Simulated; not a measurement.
# Lattice dynamics of TiSi (model cell, started as CsCl type), part 3 of 3

Aim: the vibrations of TiSi (model cell, started as CsCl type), their spectra, and whether the structure is stable.

DFT PBEsol, scalar-relativistic, plane waves, PAW.

So far. Step 3 (Tight relaxation): The forces vanish by symmetry and the pressure is 0.006 GPa, within the tolerances set. The cell now holds 14.59 Å³/atom. The relaxed cell has a = 3.079 Å (conventional setting).

The structure was built from a prototype and need not be the compound's stable phase.

## 4. Response at finite wavevector (continued)

The partial phonon density of states has structure finer than the step of the table below, so its rows give means over 20 cm⁻¹, whole bins alone (the curve runs from -203 to 324 cm⁻¹). Peaks (cm⁻¹: height): Si -173.5: 0.00815, -107.2: 0.00815, 138.2: 0.0035, 191.2: 0.0180, 227.7: 0.0132, 270.8: 0.0188; Ti -173.5: 0.0102, -107.2: 0.0108, 131.6: 0.0107, 168.0: 0.00515, 270.8: 0.0162.

Phonopy on the run's constants, 19x19x19 mesh, Gaussian sigma 3.8 cm-1. Interpolated from a 4×4×4 q mesh. Partial phonon density of states against wavenumber; means over each step; values in 1/cm⁻¹/cell:

```csv
wavenumber (cm⁻¹),Si,Ti
-180,0.00638,0.00804
-160,0.00729,0.00906
-140,0.00690,0.00897
-120,0.00575,0.00894
-100,0.00599,0.00789
-80,0.00405,0.00534
-60,0.00230,0.00334
-40,0.00114,0.00191
-20,0.00106,0.00156
0,4.4e-4,7.0e-4
20,6.1e-4,9.2e-4
40,0.00137,0.00224
60,0.00176,0.00318
80,0.00218,0.00435
100,0.00280,0.00579
120,0.00300,0.00824
140,0.00270,0.00896
160,0.00152,0.00410
180,0.00986,0.00290
200,0.0164,0.00415
220,0.0119,0.00566
240,0.0115,0.00774
260,0.0154,0.0130
280,0.0176,0.0145
300,0.00959,0.00781
```

Second derivatives of the energy by pair, one row for each kind of neighbour of each atom listed. Each entry sums the pair over the periodic images of the supercell that the q mesh stands for, and in a polar crystal it holds the long-range dipole part too. Force constants by pair, by row:

| atom | neighbour | distance (Å) | third of the trace (eV/Å²) | along the pair's line (eV/Å²) |
| --- | --- | --- | --- | --- |
| Ti1 | itself | 0 | 3.811 | – |
| Ti1 | Si | 2.666 | -0.949 | -3.04 |
| Ti1 | Ti | 3.079 | -0.3129 | -0.8717 |
| Ti1 | Ti | 4.354 | 0.0698 | -0.2568 |
| Ti1 | Si | 5.105 | 0.0613 | 0.0466 |
| Ti1 | Ti | 5.332 | 0.1974 | 0.2357 |
| Ti1 | Ti | 6.157 | -0.0743 | -0.107 |
| Ti1 | Si | 6.71 | 0.0443 | 0.0618 |
| Ti1 | Ti | 6.884 | 0.0122 | 0.0682 |
| Si2 | itself | 0 | 3.411 | – |
| Si2 | Ti | 2.666 | -0.949 | -3.04 |
| Si2 | Si | 3.079 | 0.259 | 0.4026 |
| Si2 | Si | 4.354 | -0.0094 | 0.0337 |
| Si2 | Ti | 5.105 | 0.0613 | 0.0466 |
| Si2 | Si | 5.332 | 0.0407 | 0.0496 |
| Si2 | Si | 6.157 | -0.0461 | 0.0677 |
| Si2 | Ti | 6.71 | 0.0443 | 0.0618 |
| Si2 | Si | 6.884 | 0.0205 | -0.0079 |

Symmetry leaves 10 wavevectors to solve. The lowest mode among them, the acoustic zeros apart, lies at q = (0, 0.25, 0.25) and is imaginary, 193.6i cm⁻¹, so the energy falls along it.

## 5. Isotope substitution, element Si, natural mass 28.085 amu

An isotope changes the mass and not the force constants, so no new electronic calculation is needed; the shifts show which modes move this element.

The same force constants with the mass of Si changed from 28.085 to 29.974 u (phonopy, no LO-TO term). Both lists are sorted by frequency; levels can cross, so a row need not hold one and the same mode. Modes under 3 cm⁻¹ are left out. Isotope shifts, by row:

```
          q  rank  natural mass (cm⁻¹)  changed mass (cm⁻¹)
      0 0 0     4                275.6                  270
      0 0 0     5                275.6                  270
      0 0 0     6                275.6                  270
   0 0 0.25     1               -119.4               -118.2
   0 0 0.25     2               -119.4               -118.2
   0 0 0.25     3                 -108               -106.6
   0 0 0.25     4                261.2                255.4
   0 0 0.25     5                261.2                255.4
   0 0 0.25     6                  279                273.6
   0 0 -0.5     1               -114.3               -114.3
   0 0 -0.5     2               -114.3               -114.3
   0 0 -0.5     3                  167                161.6
   0 0 -0.5     4                181.8                181.8
   0 0 -0.5     5                188.5                182.5
   0 0 -0.5     6                188.5                182.5
0 0.25 0.25     1               -193.6                 -191
0 0.25 0.25     2               -56.26               -55.68
0 0.25 0.25     3                148.6                148.5
0 0.25 0.25     4                182.6                176.9
0 0.25 0.25     5                253.7                248.1
0 0.25 0.25     6                301.2                295.5
```

A mode of this element alone would shift by -3.20 %. The highest zone-centre frequency without the field goes from 275.6 to 270.0 cm⁻¹ (-2.0 %). The product of the frequency ratios over all optical modes at Γ is 0.941; the product rule, (m/m′)^(3k/2) (M′/M)^(3/2) with k = 1 such atoms and M the mass of the cell, gives 0.941.

## 6. Another isotope, element Ti, natural mass 47.867 amu

The same for Ti, from 47.87 to 49.94 u.

The same force constants with the mass of Ti changed from 47.867 to 49.945 u (phonopy, no LO-TO term). Both lists are sorted by frequency; levels can cross, so a row need not hold one and the same mode. Modes under 3 cm⁻¹ are left out. Isotope shifts, by row:

```csv
q,rank,natural mass (cm⁻¹),changed mass (cm⁻¹)
0 0 0,4,275.6,273.4
0 0 0,5,275.6,273.4
0 0 0,6,275.6,273.4
0 0 0.25,1,-119.4,-117.6
0 0 0.25,2,-119.4,-117.6
0 0 0.25,3,-108,-106.6
0 0 0.25,4,261.2,259.6
0 0 0.25,5,261.2,259.6
0 0 0.25,6,279,276.8
0 0 -0.5,1,-114.3,-111.9
0 0 -0.5,2,-114.3,-111.9
0 0 -0.5,3,167,167
0 0 -0.5,4,181.8,178
0 0 -0.5,5,188.5,188.5
0 0 -0.5,6,188.5,188.5
0 0.25 0.25,1,-193.6,-191.2
0 0.25 0.25,2,-56.26,-55.44
0 0.25 0.25,3,148.6,145.6
0 0.25 0.25,4,182.6,182.5
0 0.25 0.25,5,253.7,252.1
0 0.25 0.25,6,301.2,298.6
```

A mode of this element alone would shift by -2.10 %. The highest zone-centre frequency without the field goes from 275.6 to 273.4 cm⁻¹ (-0.8 %). The product of the frequency ratios over all optical modes at Γ is 0.977; the product rule, (m/m′)^(3k/2) (M′/M)^(3/2) with k = 1 such atoms and M the mass of the cell, gives 0.977.

## 7. What came out

| Item | Value |
| --- | --- |
| space group after relaxation (within 0.01 Å) | Pm-3m |
| volume per atom | 14.6 Å³ |
| electronic character | no gap on this mesh |
| highest optical mode at the zone centre (no LO-TO term) | 276 cm⁻¹ |
| lowest optical zone-centre mode | 276 cm⁻¹ |
| lowest mode on the q mesh (acoustic modes at Γ apart) | -194 cm⁻¹ |
| highest frequency on the path or at a solved wavevector | 305 cm⁻¹ |
| imaginary modes on the 4×4×4 q mesh | yes |

Modes are clearly imaginary (beyond 10i cm⁻¹) at 8 of the 10 irreducible wavevectors, most at q = (0, 0.25, 0.25) (193.6i cm⁻¹), so this structure is not a minimum of the energy. The optical modes at Γ form one degenerate level at 276 cm⁻¹. With no gap, or one that is small against the smearing, the frequencies hang on the k mesh and the smearing, most of all near Kohn anomalies. The starting cell was built on a prototype and not taken from a measurement, so the phase need not exist. These are harmonic frequencies at zero temperature: anharmonic shifts, linewidths and thermal expansion are left out.

Measured cost of this study's runs, whether or not they are used above (PBEsol, TiSi, cutoff 420 eV), all on 4 threads of Arm Neoverse V2, shared host:

| run | atoms | k-mesh | q-mesh | runs | wall time |
| --- | --- | --- | --- | --- | --- |
| SCF | 2 | 6×6×6 | – | 1 | 0.47 s |
| cell relaxation | 2 | 12×12×12 | – | 2 | 1.6 to 2.2 s each |
| DFPT phonons | 2 | 12×12×12 | 4×4×4 | 1 | 2 min |
| SCF | 8 | 10×8×4 | – | 8 | 4.6 to 5.2 s each |
| cell relaxation | 8 | 10×8×4 | – | 1 | 62 s |
| DFPT phonons | 8 | 10×8×4 | – | 1 | 2.1 min |
| SCF | 4 | 12×8×8 | – | 22 | 1.4 to 4 s each |
| cell relaxation | 4 | 12×8×8 | – | 3 | 33 to 50 s each |
| DFPT phonons | 4 | 12×8×8 | – | 3 | 31 to 41 s each |

[Logs are printed without paths, hosts, clocks, repeated set-up lines and the standing remarks that a program may print on its own settings, such as how far it seeks lower states.]

[Hosts, paths, dates, database ids (printed as entryN), source tags and the programs' standing remarks are cut or masked in the printed files.]
